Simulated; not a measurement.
**linear Sc chain: one bond drawn out**

Aim: how does the conductance of a linear Sc chain fall as one bond is opened?

Main program and level: unnamed code; DFT revPBE, plane waves, PAW; relaxation of a chain's period, in the first sound run; inputs show where later runs differ.

## (1) The starting structure

The cell holds 1 atom: 1 Sc. Cell: a = 7.500 Å, b = 7.500 Å, c = 3.162 Å, α = 90.0°, β = 90.0°, γ = 90.0°. Vacuum lies along a and b. The structure's axis is c.

## (2) Relaxing the period

Band widths follow the bond lengths, so the chain is relaxed first. The atoms and the third cell vector are free; the box across stays fixed as vacuum. Moments are seeded so that a magnetic state can form if it lies lower. A Fermi-Dirac smearing is set since the result may be a metal. The pressure printed is a third of the stress's trace over the whole box, vacuum included; only the stress along the axis is relaxed.

The input, input.yaml:

```yaml
crystal:
  lattice:
    - [7.5, 0.0, 0.0]
    - [0.0, 7.5, 0.0]
    - [0.0, 0.0, 3.162]
  atoms:
    - { symbol: Sc, position: [0.5, 0.5, 0.0], spin: 1.0 }
magnetization:
  spin_polarized: true
kpoints:
  mp_grid: { grid: [1, 1, 26] }
scf:
  occupations: { method: fermi_dirac, width: 0.05 }
hamiltonian:
  xc: revpbe
relax:
  cell: { fix: [a, b, alpha, beta, gamma] }
  max_steps: 60
```

The run is started by

```sh
$ dft run input.yaml --threads 4 --pin off --max-ram 8192MiB --backend cpu --events-out ev --progress --plain --runs-dir out
```

Numbers of over 12 decimals in the logs are rounded to 6 here.

The program printed:

```text
Engine: dft, x86_64-unknown-linux-gnu
Pseudopotentials: kind: paw
Pseudopotential: Sc, paw, valence charge 11, recommended cutoff 420 eV (normal), Sc.paw
Functional definition: revPBE
  parameter kappa = 1.245
  parameter beta = 0.066725
  exchange = pbe_x(kappa = kappa, mu = beta*pi^2/3)
  correlation = pbe_c(beta = beta)
Crystal: 1 atoms, lattice volume = 177.862 Å³
Basis set: ecut = 420 eV, 3507 PW (Γ), exchange–correlation on 108×108×48 points (8 copies of the dense FFT grid, shifted against one another)
Bands: 10, of which v1, the nominal top of the filled ones, is band 6 counted from 1 (5 counted from 0)
Symmetry: 16 space group operations
Space group: P4/mmm (ITA 123), of the structure as read, at distance tolerance 5.6e-5 Å
Magnetic group: BNS 123.339 (UNI 999), of the structure as read, at distance tolerance 5.6e-5 Å
k-points: 14 of 26
Non-local potential: Sc, projectors of the file, l = 0: 3, l = 1: 2, l = 2: 3, l = 3: 1
PAW form: soft (Blöchl's): semilocal exchange-correlation on the pseudo side does not see the compensation charge
PAW frozen core: Sc, regenerated for the run's functional, and the local potential with it (the file was generated under x = pbe(κ = 0.804, μ = 0.219515), c = pbe(β = 0.066725))
PAW one-centre angular grid: Sc, 590 points (default); XC on 64 Gauss nodes
Initial density: superposition of atomic densities (neutral atoms: chi_scale 0, normalization atom)
Starting moments: Σ|m| = 1 μB on 1 of 1 site
Initial wavefunctions: pseudopotential atomic-orbital guess
Functional: x = revpbe(κ = 1.245, μ = 0.219515), c = pbe(β = 0.066725)
SCF iter   1: F=—  HF=-2136.056970 eV  |F-HF|=—  |Δ(HF+E_count)|=         —  Δρ=1.27e-2 (↑1.27e-2 ↓4.96e-3)  dr2=9.18e-1  dr2_m=4.28e-2  M=1.379 μB ∫|m|=1.379 μB  β_m=0.30  ethr=3.10e-3  ⟨swp⟩=4.6  Hψ=3561  notcnv=0
Mixer restart at iter 1: flushing history
automatic band count: the SCF goes on with 14 bands, as 10 were too few: the levels above may hold too much charge
preconditioner: auto → none  [insulator: Δε(μ)=0.123 eV  Ē_g=3.277 eV  σ=0.050 eV  W_gap=0.55  n_scr=12 (ndim 8)  ℏωp=4.8 eV  f_vac=0.509  D(μ)=3.90/eV (n_scr^D=22)  ε∞_Penn≈3.2]
SCF iter   2: F=—  HF=-2136.074042 eV  |F-HF|=—  |Δ(HF+E_count)|=   1.71e-2  Δρ=7.75e-3 (↑7.75e-3 ↓2.66e-3)  dr2=2.17e-1  dr2_m=2.60e-2  M=1.482 μB ∫|m|=1.482 μB  β_m=0.44  ethr=3.10e-3  ⟨swp⟩=2.0  Hψ=802  notcnv=0  defer=1
preconditioner: auto → LDOS  [metal: Δε(μ)=0.097 eV  Ē_g=3.185 eV  σ=0.050 eV  W_gap=0.45  n_scr=12 (ndim 8)  ℏωp=4.8 eV  f_vac=0.525  D(μ)=3.45/eV (n_scr^D=20)]
spin=Collinear: LDOS preconditioning applied to the charge; magnetization (m = ρ↑ − ρ↓) channel mixes plain (no charge-response kernel on spin).
SCF iter   3: F=—  HF=-2136.164368 eV  |F-HF|=—  |Δ(HF+E_count)|=         —  Δρ=2.75e-3 (↑2.75e-3 ↓2.04e-3)  dr2=2.54e-2  dr2_m=5.62e-3  M=1.559 μB ∫|m|=1.559 μB  β_m=0.44  ethr=1.97e-3  ⟨swp⟩=2.4  Hψ=684  notcnv=0  defer=2
Mixer restart at iter 3: flushing history
SCF iter   4: F=—  HF=-2136.175775 eV  |F-HF|=—  |Δ(HF+E_count)|=   1.14e-2  Δρ=1.97e-3 (↑1.97e-3 ↓1.56e-3)  dr2=1.22e-2  dr2_m=3.34e-3  M=1.603 μB ∫|m|=1.603 μB  β_m=0.62  ethr=2.31e-4  ⟨swp⟩=2.0  Hψ=646  notcnv=0  defer=4
SCF iter   5: F=—  HF=-2136.190992 eV  |F-HF|=—  |Δ(HF+E_count)|=   1.52e-2  Δρ=4.75e-4 (↑4.75e-4 ↓3.44e-4)  dr2=7.04e-4  dr2_m=1.54e-4  M=1.680 μB ∫|m|=1.680 μB  β_m=0.79  ethr=1.11e-4  ⟨swp⟩=3.2  Hψ=742  notcnv=0  defer=4
SCF iter   6: F=—  HF=-2136.192426 eV  |F-HF|=—  |Δ(HF+E_count)|=   1.43e-3  Δρ=1.52e-4 (↑1.52e-4 ↓9.40e-5)  dr2=3.24e-5  dr2_m=1.88e-5  M=1.686 μB ∫|m|=1.686 μB  β_m=0.89  ethr=6.40e-6  ⟨swp⟩=2.8  Hψ=765  notcnv=0  defer=4
SCF iter   7: F=—  HF=-2136.192661 eV  |F-HF|=—  |Δ(HF+E_count)|=   2.35e-4  Δρ=5.56e-5 (↑5.56e-5 ↓1.82e-5)  dr2=5.18e-6  dr2_m=1.86e-6  M=1.683 μB ∫|m|=1.683 μB  β_m=0.84  ethr=2.94e-7  ⟨swp⟩=2.6  Hψ=802  notcnv=0  defer=4
SCF iter   8: F=—  HF=-2136.192664 eV  |F-HF|=—  |Δ(HF+E_count)|=   3.17e-6  Δρ=1.29e-5 (↑1.29e-5 ↓7.24e-6)  dr2=4.11e-7  dr2_m=1.27e-7  M=1.683 μB ∫|m|=1.683 μB  β_m=0.92  ethr=4.71e-8  ⟨swp⟩=2.7  Hψ=565  notcnv=0  defer=4
SCF iter   9: F=—  HF=-2136.192665 eV  |F-HF|=—  |Δ(HF+E_count)|=   1.24e-6  Δρ=2.38e-6 (↑2.38e-6 ↓2.27e-6)  dr2=1.96e-8  dr2_m=5.81e-9  M=1.684 μB ∫|m|=1.684 μB  β_m=0.96  ethr=3.73e-9  ⟨swp⟩=2.9  Hψ=577  notcnv=0  defer=4
SCF iter  10: F=-2136.192666 eV  HF=-2136.192666 eV  |F-HF|=9.90e-9  |Δ(HF+E_count)|=   5.95e-8  Δρ=7.45e-7 (↑7.45e-7 ↓6.61e-7)  dr2=2.47e-9  dr2_m=4.66e-10  M=1.684 μB ∫|m|=1.684 μB  ethr=1.78e-10  ⟨swp⟩=1.5  Hψ=1153  notcnv=0
SCF 1 converged in 10 iterations: F = -2136.192666 eV  dr2 = 2.47e-9
  greatest PAW one-centre occupation: 0.998 electrons in one spin orbital (limit 2), on the Sc atom at site 0 (counted from 0), in its partial waves of l = 0
relax step   1: F+E_penalty+E_count = -2136.19266557 eV  Δ(F+E_penalty+E_count) = +0.000e0 eV  max|allowed force component| = 0.000e0 eV/Å  Δτ_max = 0.0000 Å  P = -0.574 GPa  Ω = 177.862 Å³  fix = [a, b, alpha, beta, gamma]  reactions: a -0.334, b -0.334 GPa  (10 SCF iters, dr2 threshold 1.00e-7 eV, accepted)
Crystal: 1 atoms, lattice volume = 174.771 Å³
Basis set: ecut = 420 eV, 3427 PW (Γ), exchange–correlation on 108×108×48 points (8 copies of the dense FFT grid, shifted against one another)
Bands: 14, of which v1, the nominal top of the filled ones, is band 6 counted from 1 (5 counted from 0)
Initial density: handed on by an earlier stage of this run
Starting moments: Σ|m| = 1 μB on 1 of 1 site; this step starts from the density that it was given
Initial wavefunctions: those handed on with the density
iter 1 solved again at ethr=1.23e-5 eV; its pass at ethr=3.10e-3 eV (dr2=1.36e-3 eV) is discarded
SCF iter   1: F=—  HF=-2136.210386 eV  |F-HF|=—  |Δ(HF+E_count)|=         —  Δρ=6.96e-4 (↑6.96e-4 ↓1.71e-4)  dr2=1.40e-3  dr2_m=1.83e-4  M=1.688 μB ∫|m|=1.688 μB  β_m=0.65  ethr=1.23e-5  ⟨swp⟩=1.2  Hψ=2383  notcnv=0
preconditioner: auto → LDOS  [metal: Δε(μ)=0.102 eV  Ē_g=3.276 eV  σ=0.050 eV  W_gap=0.39  n_scr=8 (ndim 8)  ℏωp=4.9 eV  f_vac=0.523  D(μ)=2.49/eV (n_scr^D=8)]
spin=Collinear: LDOS preconditioning applied to the charge; magnetization (m = ρ↑ − ρ↓) channel mixes plain (no charge-response kernel on spin).
SCF iter   2: F=—  HF=-2136.210302 eV  |F-HF|=—  |Δ(HF+E_count)|=   8.44e-5  Δρ=2.73e-4 (↑2.73e-4 ↓8.52e-5)  dr2=1.89e-4  dr2_m=3.15e-5  M=1.691 μB ∫|m|=1.691 μB  β_m=0.62  ethr=1.23e-5  ⟨swp⟩=2.1  Hψ=605  notcnv=0
[...]
preconditioner: auto → LDOS  [metal: Δε(μ)=0.077 eV  Ē_g=3.460 eV  σ=0.050 eV  W_gap=0.37  n_scr=12 (ndim 8)  ℏωp=5.0 eV  f_vac=0.524  D(μ)=2.47/eV (n_scr^D=8)]
spin=Collinear: LDOS preconditioning applied to the charge; magnetization (m = ρ↑ − ρ↓) channel mixes plain (no charge-response kernel on spin).
SCF iter   2: F=—  HF=-2136.225162 eV  |F-HF|=—  |Δ(HF+E_count)|=   6.06e-4  Δρ=1.26e-3 (↑1.26e-3 ↓3.28e-4)  dr2=5.25e-3  dr2_m=5.85e-4  M=1.716 μB ∫|m|=1.716 μB  β_m=0.64  ethr=9.25e-5  ⟨swp⟩=2.0  Hψ=491  notcnv=0
SCF iter   3: F=—  HF=-2136.226336 eV  |F-HF|=—  |Δ(HF+E_count)|=   1.17e-3  Δρ=2.87e-4 (↑2.87e-4 ↓2.10e-4)  dr2=1.14e-4  dr2_m=5.35e-5  M=1.743 μB ∫|m|=1.743 μB  β_m=0.82  ethr=4.78e-5  ⟨swp⟩=2.4  Hψ=617  notcnv=0
SCF iter   4: F=—  HF=-2136.226830 eV  |F-HF|=—  |Δ(HF+E_count)|=   4.93e-4  Δρ=6.30e-5 (↑6.30e-5 ↓2.61e-5)  dr2=6.13e-6  dr2_m=1.96e-6  M=1.752 μB ∫|m|=1.752 μB  β_m=0.77  ethr=1.03e-6  ⟨swp⟩=2.4  Hψ=786  notcnv=0
SCF iter   5: F=—  HF=-2136.226839 eV  |F-HF|=—  |Δ(HF+E_count)|=   9.31e-6  Δρ=1.72e-5 (↑1.72e-5 ↓1.21e-5)  dr2=1.43e-6  dr2_m=1.42e-7  M=1.754 μB ∫|m|=1.754 μB  β_m=0.82  ethr=5.57e-8  ⟨swp⟩=2.0  Hψ=541  notcnv=0
SCF iter   6: F=—  HF=-2136.226842 eV  |F-HF|=—  |Δ(HF+E_count)|=   2.88e-6  Δρ=9.59e-6 (↑9.59e-6 ↓5.83e-6)  dr2=4.19e-7  dr2_m=3.77e-8  M=1.755 μB ∫|m|=1.755 μB  β_m=0.91  ethr=1.30e-8  ⟨swp⟩=1.9  Hψ=439  notcnv=0
SCF iter   7: F=—  HF=-2136.226843 eV  |F-HF|=—  |Δ(HF+E_count)|=   8.12e-7  Δρ=1.66e-6 (↑1.66e-6 ↓1.11e-6)  dr2=9.57e-9  dr2_m=1.06e-9  M=1.755 μB ∫|m|=1.755 μB  β_m=0.95  ethr=3.81e-9  ⟨swp⟩=3.0  Hψ=582  notcnv=0
SCF iter   8: F=-2136.226843 eV  HF=-2136.226843 eV  |F-HF|=1.72e-9  |Δ(HF+E_count)|=   2.58e-8  Δρ=7.57e-7 (↑7.57e-7 ↓2.97e-7)  dr2=1.24e-9  dr2_m=2.86e-10  M=1.755 μB ∫|m|=1.755 μB  ethr=8.70e-11  ⟨swp⟩=1.8  Hψ=1086  notcnv=0
SCF 3 converged in 8 iterations: F = -2136.226843 eV  dr2 = 1.24e-9
relax step   3: F+E_penalty+E_count = -2136.22684260 eV  Δ(F+E_penalty+E_count) = -1.629e-2 eV  max|allowed force component| = 0.000e0 eV/Å  Δτ_max = 0.0000 Å  P = -0.169 GPa  Ω = 166.074 Å³  energy of the carried Pulay correction = +3.713e-4 eV  fix = [a, b, alpha, beta, gamma]  reactions: a -0.347, b -0.347 GPa  (8 SCF iters, dr2 threshold 1.00e-7 eV, accepted)
[...]
relax step   4: F+E_penalty+E_count = -2136.22782267 eV  Δ(F+E_penalty+E_count) = -9.801e-4 eV  max|allowed force component| = 0.000e0 eV/Å  Δτ_max = 0.0000 Å  P = -0.229 GPa  Ω = 167.760 Å³  energy of the carried Pulay correction = +3.148e-4 eV  fix = [a, b, alpha, beta, gamma]  reactions: a -0.348, b -0.348 GPa  (7 SCF iters, dr2 threshold 8.75e-8 eV, accepted)
Basis set: ecut = 420 eV, 3289 PW (Γ), exchange–correlation on 108×108×40 points (8 copies of the dense FFT grid, shifted against one another)
Initial wavefunctions: pseudopotential atomic-orbital guess (no wavefunctions were taken with the density)
iter 1 solved again at ethr=3.53e-8 eV; its pass at ethr=3.10e-3 eV (dr2=3.88e-6 eV) is discarded
SCF iter   1: F=—  HF=-2136.227532 eV  |F-HF|=—  |Δ(HF+E_count)|=         —  Δρ=2.04e-5 (↑1.96e-5 ↓2.04e-5)  dr2=3.66e-7  dr2_m=5.00e-8  M=1.731 μB ∫|m|=1.731 μB  β_m=0.65  ethr=3.53e-8  ⟨swp⟩=3.4  Hψ=3021  notcnv=0
preconditioner: auto → LDOS  [metal: Δε(μ)=0.086 eV  Ē_g=3.399 eV  σ=0.050 eV  W_gap=0.40  n_scr=8 (ndim 8)  ℏωp=5.0 eV  f_vac=0.527  D(μ)=2.56/eV (n_scr^D=8)]
spin=Collinear: LDOS preconditioning applied to the charge; magnetization (m = ρ↑ − ρ↓) channel mixes plain (no charge-response kernel on spin).
SCF iter   2: F=—  HF=-2136.227533 eV  |F-HF|=—  |Δ(HF+E_count)|=   8.47e-7  Δρ=7.17e-6 (↑7.06e-6 ↓7.17e-6)  dr2=7.88e-8  dr2_m=5.38e-9  M=1.731 μB ∫|m|=1.731 μB  β_m=0.60  ethr=3.33e-9  ⟨swp⟩=2.6  Hψ=541  notcnv=0
SCF iter   3: F=—  HF=-2136.227533 eV  |F-HF|=—  |Δ(HF+E_count)|=   1.04e-7  Δρ=1.78e-6 (↑1.25e-6 ↓1.78e-6)  dr2=6.06e-9  dr2_m=1.72e-9  M=1.731 μB ∫|m|=1.731 μB  β_m=0.71  ethr=7.16e-10  ⟨swp⟩=2.0  Hψ=449  notcnv=0
SCF iter   4: F=—  HF=-2136.227533 eV  |F-HF|=—  |Δ(HF+E_count)|=   7.12e-9  Δρ=4.38e-7 (↑3.82e-7 ↓4.38e-7)  dr2=6.37e-10  dr2_m=1.90e-10  M=1.731 μB ∫|m|=1.731 μB  β_m=0.86  ethr=5.51e-11  ⟨swp⟩=1.9  Hψ=452  notcnv=0
SCF iter   5: F=—  HF=-2136.227533 eV  |F-HF|=—  |Δ(HF+E_count)|=  5.91e-11  Δρ=9.53e-8 (↑9.53e-8 ↓6.11e-8)  dr2=3.52e-11  dr2_m=4.89e-12  M=1.731 μB ∫|m|=1.731 μB  β_m=0.93  ethr=5.79e-12  ⟨swp⟩=2.3  Hψ=494  notcnv=0
SCF iter   6: F=—  HF=-2136.227533 eV  |F-HF|=—  |Δ(HF+E_count)|=  1.06e-10  Δρ=1.67e-8 (↑1.67e-8 ↓1.35e-8)  dr2=4.69e-13  dr2_m=1.52e-13  M=1.731 μB ∫|m|=1.731 μB  β_m=0.91  ethr=1.00e-12  ⟨swp⟩=1.9  Hψ=444  notcnv=0
SCF iter   7: F=-2136.227533 eV  HF=-2136.227533 eV  |F-HF|=1.82e-12  |Δ(HF+E_count)|=  5.00e-12  Δρ=9.31e-9 (↑9.31e-9 ↓7.10e-9)  dr2=1.11e-13  dr2_m=7.45e-14  M=1.731 μB ∫|m|=1.731 μB  ethr=1.00e-12  ⟨swp⟩=3.6  Hψ=1198  notcnv=0
SCF 5 converged in 7 iterations: F = -2136.227533 eV  dr2 = 1.11e-13
relax step   5: F+E_penalty+E_count = -2136.22753279 eV  Δ(F+E_penalty+E_count) = +2.899e-4 eV  max|allowed force component| = 0.000e0 eV/Å  Δτ_max = 0.0000 Å  P = -0.230 GPa  Ω = 167.760 Å³  fix = [a, b, alpha, beta, gamma]  reactions: a -0.348, b -0.348 GPa  stress off target by 6.60e-3 GPa on what of the cell is left free  SCF on the basis re-selected at this cell (its energy is not comparable with the rows above)  (7 SCF iters)
basis re-selected at this cell: Δ(F+E_penalty+E_count) = +2.899e-4 eV, ΔP = -0.001 GPa vs the last step (what re-selecting the basis moved, of the pressure what is left beyond the Pulay correction that the steps carried, after the strain that the cell walked since its last selection, with what the two solves' SCF thresholds leave and, on support functions, any second-order correction that the steps lacked; it is no measure of the basis error at this ecutwfc). The dense FFT grid was sized anew with the basis: this SCF ran on 54×54×20 points, the steps before it on 54×54×24, so part of this shift can come from that change (see relax.cell in the input reference). [rest of the remark cut]
SCF converged after 7 iterations
Magnetization: 1.7309 μB (6.3655 up, 4.6345 down)
Absolute magnetization: 1.7309 μB (∫|ρ↑−ρ↓|, with the PAW one-centre terms)
Spin contamination: 0.0103 ħ² per cell (⟨S²⟩ above its minimum at these occupations)
Per-site moments (μB) at R_I (Å): [(1.061956, 1.230243)]
Free energy (F): -2136.227533 eV
Harris-Foulkes:  -2136.227533 eV  (|F-HF|=1.82e-12)
Internal energy: -2136.206013 eV  (E = F + TS)
E sigma→0 (E₀):  -2136.216773 eV
Entropy (-TS):   -0.021519 eV (-21.519 meV/atom)
Fermi energy:    -0.890376 eV
--- Per-component energies (eV) ---
  E_band       = -288.844903
  E_kinetic    = 258.283167
  E_local      = -1858.945036  (includes V_loc(G=0)·N_el)
  E_nonlocal   = 86.236751
  E_hartree    = 734.194749
  E_xc         = -101.736657
  E_vxc        = -125.205271  (∫ρ·V_xc dr)
  E_paw        = -959.587919  (= ΣΔE_a)
  E_vpaw       = -117.604025  (= ΣTr[D̂ρ^β])
  E_aug_tail   = 0.000011  (compensation charges beyond the density's cutoff)
  E_ewald      = -294.613228
  E_core_change = -0.037851  (= ΣΔE_core)
  E_smearing   = -0.021519  (= −TS)
  E_closure    = 0.000000  (closes the sum)
  Σ components = -2136.227533   (vs F -2136.227533, Δ=0.00e0)
--- Forces (eV/Å), atoms counted from 1 ---
  atom   1  Sc     0.00000000     0.00000000     0.00000000
  max |Σ_I F_I| component: 0.00e0 eV/Å
--- Stress (GPa, compression-positive) ---
       -0.347916       0.000000       0.000000
        0.000000      -0.347916       0.000000
        0.000000       0.000000       0.006604
  P = ⅓ Tr σ = -0.2297 GPa (-2.297 kbar)
--- Relaxed structure (4 steps of the walk, 4 accepted, 1 SCFs on fresh bases) ---
  F+E_penalty+E_count = -2136.22753279 eV   max|allowed force component| = 0.000e0 eV/Å   (the final SCF, on the basis selected at the relaxed cell)
  cell:  # Å, volume = 167.7604 Å³
    - [7.5, 0.0, 0.0]
    - [0.0, 7.5, 0.0]
    - [0.0, 0.0, 2.982408]
  atoms:
    - { symbol: Sc, position: [0.5, 0.5, 0.0] }
```

The job ended after 2.5 s (4 threads of AMD EPYC 9R45, shared host; peak memory 0.52 GiB; 8.5 s of CPU time).

The steps of the relaxation:

| step | energy less that of the first step (eV) | largest force component (eV/Å) | pressure (GPa) | volume (Å³) |
| --- | --- | --- | --- | --- |
| 1 | 0.0000 | 0.0000 | -0.57 | 177.86 |
| 2 | -0.0179 | 0.0000 | -0.48 | 174.77 |
| 3 | -0.0342 | 0.0000 | -0.17 | 166.07 |
| 4 | -0.0352 | 0.0000 | -0.23 | 167.76 |
| 5* | -0.0349 | 0.0000 | -0.23 | 167.76 |

Relaxation steps marked * repeat the geometry before them on a plane-wave basis chosen anew for their cell, so energy and pressure can jump there.

| cell as run | before | after | change |
| --- | --- | --- | --- |
| c (Å) | 3.162 | 2.982 | -5.7 % |

The relaxed structure:

```
Sc
1.0
     7.50000    0.00000    0.00000
     0.00000    7.50000    0.00000
     0.00000    0.00000    2.98241
Sc
1
Direct
  0.50000 0.50000 0.00000
```

Numbers from this step:

```yaml
energy_at_zero_smearing: -2136.2168 eV
total_moment: 1.731 μB
absolute_moment: 1.731 μB
cell_length_along_the_wire: 2.982 Å
```

Site moment by atom:

| atom | site moment (μB) |
| --- | --- |
| Sc1 | 1.06 |

The cell's length comes to 2.982 Å with an absolute moment of 1.73 μB a cell.

[end of part 1 of 5]

[Logs are printed without paths, hosts, clocks, repeated set-up lines and the standing remarks that a program may print on its own settings, such as how far it seeks lower states.]

[Hosts, paths, dates, database ids (printed as entryN), source tags and the programs' standing remarks are cut or masked in the printed files.]
